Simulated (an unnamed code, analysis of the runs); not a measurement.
# From contact to tunnelling in a linear Cs chain, part 2 of 2

How fast does the current decay across a gap in a linear Cs chain?

unnamed code; DFT PBE, plane waves, PAW; relaxation of a chain's period (the session's first sound run).

So far, conductance of the junction (G₀): step 4 (transmission between the leads, stretch of the bond -0.2 Å …) 0.998; step 5 (stretch of the bond 0.3 Å) 0.995; step 7 (stretch of the bond 0.7 Å, k-mesh 1×1×2) 0.966; step 8 (stretch of the bond 1.2 Å, k-mesh 1×1×2) 0.887; step 9 (stretch of the bond 1.8 Å, k-mesh 1×1×2) 0.731.

**10. Landauer integrals, box 12 × 12 × 61.4 Å**

This step: Landauer integrals over the computed T(E), interpolated linearly between its energies (analysis of the runs above).

This step gave:

```yaml
conductance_at_300_k_interpolated_from_t_e: 0.7302 G₀
thermopower_at_300_k: -1.731 μV/K
lorenz_number_over_l0: 0.9801
```

T(E) held rigid; rough near sharp steps of T(E). The conductance at 300 K by shift of the leads' level:

```tsv
shift of the leads' level (eV)	conductance at 300 K (G₀)
-0.600	0.0128
-0.550	0.0543
-0.500	0.134
-0.400	0.318
-0.350	0.401
-0.300	0.474
-0.250	0.538
-0.150	0.647
-0.100	0.688
-0.050	0.716
0.000	0.730
0.050	0.734
0.150	0.732
0.200	0.738
0.250	0.750
0.300	0.767
0.350	0.787
0.450	0.826
0.500	0.843
0.550	0.858
0.600	0.871
0.700	0.896
0.750	0.906
0.800	0.915
0.850	0.921
0.900	0.924
1.000	0.918
1.050	0.900
1.100	0.853
1.150	0.744
1.200	0.578
1.300	0.459
1.350	0.661
1.400	1.02
1.450	1.28
1.550	1.78
1.600	1.90
1.650	1.93
```

T(E) held rigid; rough near sharp steps of T(E). Table of thermopower at 300 K by shift of the leads' level:

shift of the leads' level (eV), thermopower at 300 K (μV/K) and a bar from the least value:
```
   -0.600       -285 
   -0.500        -95 ##################
   -0.400        -40 #######################
   -0.300        -21 ########################
   -0.150        -11 #########################
   -0.050         -4 ##########################
    0.050          0 ##########################
    0.150         -1 ##########################
    0.250         -3 ##########################
    0.350         -4 ##########################
    0.450         -3 ##########################
    0.600         -2 ##########################
    0.700         -2 ##########################
    0.800         -1 ##########################
    0.900          0 ##########################
    1.000          2 ###########################
    1.100         13 ############################
    1.200         38 ##############################
    1.350        -67 ####################
    1.450        -30 ########################
    1.550        -14 #########################
    1.650         -1 ##########################
```

The two levels move by half the bias each and T(E) is held rigid. Current from the zero-bias T(E) against bias:

```tsv
bias (V)	current from the zero-bias T(E) (μA)
0.000	0
0.100	5.64
0.200	11.2
0.300	16.6
0.400	21.9
0.500	27.0
0.600	31.9
0.700	36.6
0.800	41.1
0.900	45.3
1.000	49.2
1.100	52.9
1.200	56.3
1.300	59.8
1.400	63.2
1.500	66.7
1.600	70.2
1.700	73.8
1.800	77.4
1.900	80.9
2.000	84.5
```

The thermopower is -1.73 μV/K. The Lorenz ratio is 0.98, where the Wiedemann-Franz law gives 1. Moving the level by up to 0.1 eV either way gives -7.4 to 0.13 μV/K.

**11. Transmission, stretch of the bond 2.5 Å, k-mesh 1×1×2**

This step: DFT PBE, plane waves, PAW; transmission of a junction in a chain (unnamed code).

The bond is now opened by 2.5 Å, the other bonds kept.

The cell differs from the one that the last finished run ended in (c 61.378 → 62.078 Å).

The input, input.yaml:

```yaml
crystal:
  lattice:
    - [12.0, 0.0, 0.0]
    - [0.0, 12.0, 0.0]
    - [0.0, 0.0, 62.0782313029]
  atoms:
    - { symbol: Cs, position: [0.5, 0.5, 0.0] }
    - { symbol: Cs, position: [0.5, 0.5, 0.079977353] }
    - { symbol: Cs, position: [0.5, 0.5, 0.159954706] }
    - { symbol: Cs, position: [0.5, 0.5, 0.239932059] }
    - { symbol: Cs, position: [0.5, 0.5, 0.319909411] }
    - { symbol: Cs, position: [0.5, 0.5, 0.399886764] }
    - { symbol: Cs, position: [0.5, 0.5, 0.520135883] }
    - { symbol: Cs, position: [0.5, 0.5, 0.600113236] }
    - { symbol: Cs, position: [0.5, 0.5, 0.680090589] }
    - { symbol: Cs, position: [0.5, 0.5, 0.760067941] }
    - { symbol: Cs, position: [0.5, 0.5, 0.840045294] }
    - { symbol: Cs, position: [0.5, 0.5, 0.920022647] }
kpoints:
  mp_grid: { grid: [1, 1, 2] }
scf:
  occupations: { method: fermi_dirac, width: 0.05 }
hamiltonian:
  xc: pbe
output:
  transmission:
    e_range: [-2, 2]
    de: 0.035
    kmesh: [1, 1]
    reduced_basis: true
    leads: [[11, 0]]
  dos: { projected: true, e_range: [-4, 3] }
  write_potential: true
  write_density: true
  volumetric_format: npy
```

Run with:

```bash
$ dft run input.yaml --threads 8 --pin off --max-ram 16384MiB --backend cpu --events-out ev --progress --plain --runs-dir out
```

Elapsed: 5.6 min, on 8 threads of Arm Neoverse V2, shared host; peak memory 8.6 GiB.

The transmission, one spin by energy, zero at the Fermi level:

energy (eV), transmission, one spin and a bar:
```
   -2.000       0.00 
   -1.790       0.00 
   -1.615       0.00 
   -1.405       0.00 
   -1.195       0.00 
   -0.985       0.00 
   -0.810       0.00 
   -0.600       0.00 
   -0.390       0.16 ###
   -0.215       0.34 ######
   -0.005       0.50 #########
    0.205       0.50 #########
    0.415       0.62 ############
    0.590       0.71 #############
    0.800       0.80 ###############
    0.975       0.83 ################
    1.010       0.83 ###############
    1.185       0.47 #########
    1.290       0.85 ################
    1.395       0.93 #################
    1.605       1.60 ##############################
    1.815       1.26 #######################
```

The conductance is 0.499 G₀, with 1 channel a spin open in the lead. The conductance is 0.68 times that of the last run that gave one. The lead's Hamiltonian steps by 1.8 meV, which the program lets pass, though it counts in the error estimate.

**12. The open system, stretch of the bond 3.3 Å, k-mesh 1×1×2**

The bond is now opened by 3.3 Å, the other bonds kept.

The cell differs from the one that the last finished run ended in (c 62.078 → 62.878 Å).

input.yaml, the sections that differ from step 11:

```yaml
crystal:
  lattice:
    - [12.0, 0.0, 0.0]
    - [0.0, 12.0, 0.0]
    - [0.0, 0.0, 62.8782313029]
  atoms:
    - { symbol: Cs, position: [0.5, 0.5, 0.0] }
    - { symbol: Cs, position: [0.5, 0.5, 0.078959801] }
    - { symbol: Cs, position: [0.5, 0.5, 0.157919601] }
    - { symbol: Cs, position: [0.5, 0.5, 0.236879402] }
    - { symbol: Cs, position: [0.5, 0.5, 0.315839203] }
    - { symbol: Cs, position: [0.5, 0.5, 0.394799003] }
    - { symbol: Cs, position: [0.5, 0.5, 0.526241196] }
    - { symbol: Cs, position: [0.5, 0.5, 0.605200997] }
    - { symbol: Cs, position: [0.5, 0.5, 0.684160797] }
    - { symbol: Cs, position: [0.5, 0.5, 0.763120598] }
    - { symbol: Cs, position: [0.5, 0.5, 0.842080399] }
    - { symbol: Cs, position: [0.5, 0.5, 0.921040199] }
# kpoints, scf, hamiltonian, output: as in step 11
```

The job ended after 6 min (8 threads; peak memory 8.7 GiB; 15 min of CPU time).

Table of transmission, one spin by energy, zero at the Fermi level:

```tsv
energy (eV)	transmission, one spin
-2.000	0
-1.790	0
-1.615	0
-1.405	0
-1.195	0
-0.985	0
-0.810	0
-0.600	0
-0.390	0.0583
-0.215	0.146
-0.005	0.258
0.205	0.261
0.415	0.360
0.590	0.463
0.800	0.595
1.010	0.665
1.185	0.339
1.290	0.539
1.395	0.922
1.570	1.38
1.605	1.36
1.815	0.955
```

The conductance is 0.254 G₀, with 1 channel a spin open in the lead. The conductance is 0.51 times that of the last run that gave one. The lead's Hamiltonian steps by 2.1 meV, which the program lets pass, though it counts in the error estimate.

**13. The open system, stretch of the bond 4.2 Å, k-mesh 1×1×2**

The bond is now opened by 4.2 Å, the other bonds kept.

The cell differs from the one that the last finished run ended in (c 62.878 → 63.778 Å).

input.yaml, the sections that differ from step 12:

```yaml
crystal:
  lattice:
    - [12.0, 0.0, 0.0]
    - [0.0, 12.0, 0.0]
    - [0.0, 0.0, 63.7782313029]
  atoms:
    - { symbol: Cs, position: [0.5, 0.5, 0.0] }
    - { symbol: Cs, position: [0.5, 0.5, 0.077845567] }
    - { symbol: Cs, position: [0.5, 0.5, 0.155691135] }
    - { symbol: Cs, position: [0.5, 0.5, 0.233536702] }
    - { symbol: Cs, position: [0.5, 0.5, 0.31138227] }
    - { symbol: Cs, position: [0.5, 0.5, 0.389227837] }
    - { symbol: Cs, position: [0.5, 0.5, 0.532926595] }
    - { symbol: Cs, position: [0.5, 0.5, 0.610772163] }
    - { symbol: Cs, position: [0.5, 0.5, 0.68861773] }
    - { symbol: Cs, position: [0.5, 0.5, 0.766463298] }
    - { symbol: Cs, position: [0.5, 0.5, 0.844308865] }
    - { symbol: Cs, position: [0.5, 0.5, 0.922154433] }
# kpoints, scf, hamiltonian, output: as in step 12
```

It took 6.1 min on 8 threads; peak memory 8.8 GiB.

The transmission, one spin by energy, zero at the Fermi level:

```tsv
energy (eV)	transmission, one spin
-2.00	0
-1.90	0
-1.79	0
-1.69	0
-1.58	0
-1.48	0
-1.37	0
-1.23	0
-1.12	0
-1.02	0
-0.92	0
-0.81	0
-0.70	0
-0.60	0
-0.49	0.00502
-0.39	0.0166
-0.28	0.0330
-0.18	0.0543
-0.07	0.0822
-0.01	0.0927
0.07	0.0935
0.17	0.0943
0.28	0.110
0.38	0.140
0.48	0.178
0.59	0.222
0.69	0.277
0.80	0.339
0.91	0.396
1.01	0.433
1.04	0.436
1.11	0.404
1.22	0.122
1.29	1.000
1.36	0.821
1.47	1.08
1.57	1.25
1.68	1.17
1.78	1.02
1.89	0.578
1.99	0.0791
```

The conductance is 0.0911 G₀, with 1 channel a spin open in the lead. The conductance is 0.36 times that of the last run that gave one. The lead's Hamiltonian steps by 2.3 meV, which the program lets pass, though it counts in the error estimate.

**14. The series together**

Times are for 8 threads of Arm Neoverse V2, shared host. The series side by side:

```tsv
no.	stretch of the bond (Å)	conductance at 300 K (G₀)	time	memory (GiB)
1	-0.2	0.9982	5.4 min	8.2
2	0.3	0.9946	4.8 min	8.3
3	0.7	0.9656	5 min	8.3
4	1.2	0.8867	5.5 min	8.5
5	1.8	0.7307	5.6 min	8.6
6	2.5	0.4989	5.6 min	8.6
7	3.3	0.2540	6 min	8.7
8	4.2	0.09108	6.1 min	8.8
```

The runs together. The transmission by energy, zero at the Fermi level:

```tsv
energy (eV)	-0.2	0.3	1.2	1.8	3.3	4.2
-2.000	0	0	0	0	0	0
-1.790	0	0	0	0	0	0
-1.615	0	0	0	0	0	0
-1.405	0	0	0	0	0	0
-1.195	0	0	0	0	0	0
-0.985	0	0	0	0	0	0
-0.810	0	0	0	0	0	0
-0.600	0	0	0	0	0	0
-0.390	0.989	0.970	0.594	0.339	0.0583	0.0166
-0.215	0.996	0.989	0.798	0.581	0.146	0.0462
-0.005	0.998	0.995	0.889	0.735	0.258	0.0927
0.205	0.998	0.995	0.890	0.735	0.261	0.0975
0.415	0.999	0.997	0.929	0.815	0.360	0.152
0.590	0.999	0.998	0.952	0.869	0.463	0.222
0.800	1.000	0.999	0.970	0.916	0.595	0.339
0.870	1.000	0.999	0.973	0.924	0.631	0.378
0.905	1.000	0.999	0.974	0.926	0.645	0.396
0.940	1.000	0.999	0.973	0.927	0.655	0.411
1.010	1.000	0.999	0.970	0.921	0.665	0.433
1.185	0.992	0.981	0.759	0.601	0.339	0.213
1.255	2.31	2.02	0.537	0.150	0.0139	0.00473
1.395	1.97	1.93	1.36	1.08	0.922	0.995
1.605	2.96	2.93	2.34	1.95	1.36	1.23
1.745	3.89	3.79	2.58	1.96	1.17	1.09
1.815	3.92	3.84	2.55	1.82	0.955	0.914
```

**15. Fit**

This step: exponential fit of the tunnelling conductance (analysis of the runs above).

A straight line through the logarithm tests for exponential decay.

The conductance of the junction by stretch of one bond:

```tsv
stretch of one bond (Å)	conductance of the junction (G₀)
1.800	0.731
2.500	0.499
3.300	0.254
4.200	0.0911
```

Least-squares line through the logarithm of the conductance of the junction (ln values against stretch of one bond). The fit:

```tsv
slope	intercept	r.m.s. residual	points
-0.8726	1.38	0.1177	4
```

By hand, from the two widest gaps: β = ln(0.254 / 0.0911) / 0.9 Å = 1.14 per Å. With G ∝ exp(−2κd), κ = 0.570 Å⁻¹, and a flat barrier of ħ²κ²/2m = 3.81 eV·Å² × κ² = 1.24 eV would give it.

**16. The same system on other settings: output.transmission.temperature = 77.0**

This step: DFT PBE, plane waves, PAW; transmission of a junction in a chain; changed: output.transmission.temperature = 77.0 (unnamed code).

The atoms of the transmission run (1.2 Å) are kept and the input is varied, to see whether the result depends on it.

The input, input.yaml:

```yaml
crystal:
  lattice:
    - [12.0, 0.0, 0.0]
    - [0.0, 12.0, 0.0]
    - [0.0, 0.0, 60.7782313029]
  atoms:
    - { symbol: Cs, position: [0.5, 0.5, 0.0] }
    - { symbol: Cs, position: [0.5, 0.5, 0.081688007] }
    - { symbol: Cs, position: [0.5, 0.5, 0.163376015] }
    - { symbol: Cs, position: [0.5, 0.5, 0.245064022] }
    - { symbol: Cs, position: [0.5, 0.5, 0.32675203] }
    - { symbol: Cs, position: [0.5, 0.5, 0.408440037] }
    - { symbol: Cs, position: [0.5, 0.5, 0.509871956] }
    - { symbol: Cs, position: [0.5, 0.5, 0.591559963] }
    - { symbol: Cs, position: [0.5, 0.5, 0.67324797] }
    - { symbol: Cs, position: [0.5, 0.5, 0.754935978] }
    - { symbol: Cs, position: [0.5, 0.5, 0.836623985] }
    - { symbol: Cs, position: [0.5, 0.5, 0.918311993] }
kpoints:
  mp_grid: { grid: [1, 1, 2] }
scf:
  occupations: { method: fermi_dirac, width: 0.05 }
hamiltonian:
  xc: pbe
output:
  transmission:
    e_range: [-2, 2]
    de: 0.035
    kmesh: [1, 1]
    reduced_basis: true
    leads: [[11, 0]]
    temperature: 77.0
  dos: { projected: true, e_range: [-4, 3] }
  write_potential: true
  write_density: true
  volumetric_format: npy
```

Wall time 13 min (8 threads); peak memory 8.5 GiB; 33 min of CPU time.

This step gave:

| Quantity | Value |
| --- | --- |
| energy at zero smearing | -68044.6613 eV |
| transmission at the energy nearest the Fermi level, one spin | 0.8889 |
| step of the lead's Hamiltonian | 0.9 meV |

Table of transmission, one spin by energy, zero at the Fermi level:

```tsv
energy (eV)	transmission, one spin
-2.000	0
-1.790	0
-1.615	0
-1.405	0
-1.195	0
-0.985	0
-0.810	0
-0.600	0
-0.390	0.594
-0.215	0.798
-0.005	0.889
0.205	0.890
0.415	0.929
0.590	0.952
0.800	0.970
0.905	0.974
1.010	0.970
1.185	0.759
1.395	1.36
1.605	2.34
1.815	2.55
```

It took 13 min against 5.5 min for the run it varies; the program gives no conductance for this window, step and temperature, so that result is lost.

The transmission at the energy nearest the Fermi level, one spin, channels at the energy nearest the Fermi level, one spin and step of the lead's Hamiltonian stay within 0.2 % plus 0.001 of the run it varies.

**17. Summary of results**

| Quantity | Value |
| --- | --- |
| conductance, bond stretched by -0.2 Å | 0.998 G₀ |
| conductance, bond stretched by 0.3 Å | 0.995 G₀ |
| conductance, bond stretched by 0.7 Å | 0.966 G₀ |
| conductance, bond stretched by 1.2 Å | 0.887 G₀ |
| conductance, bond stretched by 1.8 Å | 0.731 G₀ |
| conductance, bond stretched by 2.5 Å | 0.499 G₀ |
| conductance, bond stretched by 3.3 Å | 0.254 G₀ |
| conductance, bond stretched by 4.2 Å | 0.0911 G₀ |
| mean slope of −ln G over the 4 widest gaps | 0.87 per Å, one decade in 2.64 Å |

The conductance falls from 0.998 G₀ to 0.0911 G₀ as the bond goes from -0.2 to 4.2 Å of stretch. The fit over the 4 widest gaps begins near contact or bends, so its slope of 0.87 per Å is a mean and no vacuum decay constant. The other bonds were kept at the relaxed length, so the jump to contact of a real chain is absent. Transport is coherent and elastic here: the atoms are frozen, so scattering by vibrations plays no part. Spin-orbit coupling is left out, which matters for the bands of heavy atoms. The lead's cell of one atom keeps the chain straight and evenly spaced; a zigzag or dimerised form may lie lower.

[Logs are printed without paths, hosts, clocks, repeated set-up lines and the standing remarks that a program may print on its own settings, such as how far it seeks lower states.]

[Hosts, paths, dates, database ids (printed as entryN), source tags and the programs' standing remarks are cut or masked in the printed files.]
